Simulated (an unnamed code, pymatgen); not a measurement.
# What does Be3Bi look like in a diffractometer?

Space group Pm-3m (no. 221), a = 3.9090 Å.

```
site  atom    x    y  z
  1a    Bi    0    0  0
  3c    Be  1/2  1/2  0
```

The structure is made up (other elements in a known structure type) and was relaxed with DFT (PBE) in that symmetry; it need not be stable.

Q: Which lines appear with neutrons of λ = 1.5402 Å between 5° and 120°, and how strong are they (lines of intensity 0.5 or more; no thermal factor)?

```csv
2θ (°),d (Å),I,hkl
39.903,2.2569,98.4,111
46.408,1.9545,56.6,200
67.727,1.3821,62.7,220
81.596,1.1786,100.0,311
86.070,1.1284,31.6,222
104.002,0.9773,21.1,400
118.347,0.8968,85.5,331
```

The strongest lines are 311 at 81.60°, 111 at 39.90° and 331 at 118.35°. Calculated with pymatgen: kinematic powder neutron diffraction, constant wavelength, bound coherent scattering lengths of natural elements, Lorentz factor 1/(sin² θ cos θ), nuclear scattering alone.

Intensity goes as |F|² × multiplicity × Lorentz factor, with F = Σ b exp(−B s²) × Σ exp 2πi(hx + ky + lz) over the elements, s = sin θ/λ (b in fm):

| hkl | s (Å⁻¹) | Bi: b·T × phase sum | Be: b·T × phase sum | abs F | m | L | I |
| --- | --- | --- | --- | --- | --- | --- | --- |
| 311 | 0.424 | 8.53 × (1.00) | 7.79 × (3.00) | 31.9 | 24 | 3.1 | 100.0 |
| 400 | 0.512 | 8.53 × (1.00) | 7.79 × (3.00) | 31.9 | 6 | 2.6 | 21.1 |
| 220 | 0.362 | 8.53 × (1.00) | 7.79 × (3.00) | 31.9 | 12 | 3.9 | 62.7 |

For 311, |F| is 100 % of what all atoms in phase would give; for 311 it is 100 %.

Run times and hardware (Be3Bi), all on 4 threads of Arm Neoverse V2, shared host:

| program | run | level | atoms | k-mesh | cutoff | wall time |
| --- | --- | --- | --- | --- | --- | --- |
| pymatgen | neutron powder pattern | – | – | – | – | 1.1 s |
| unnamed code | cell relaxation | PBE | 4 | 7×7×7 | 420 eV | 1.4 s |

[Logs are printed without paths, hosts, clocks, repeated set-up lines and the standing remarks that a program may print on its own settings, such as how far it seeks lower states.]

[A formula made up here can match a known compound.]
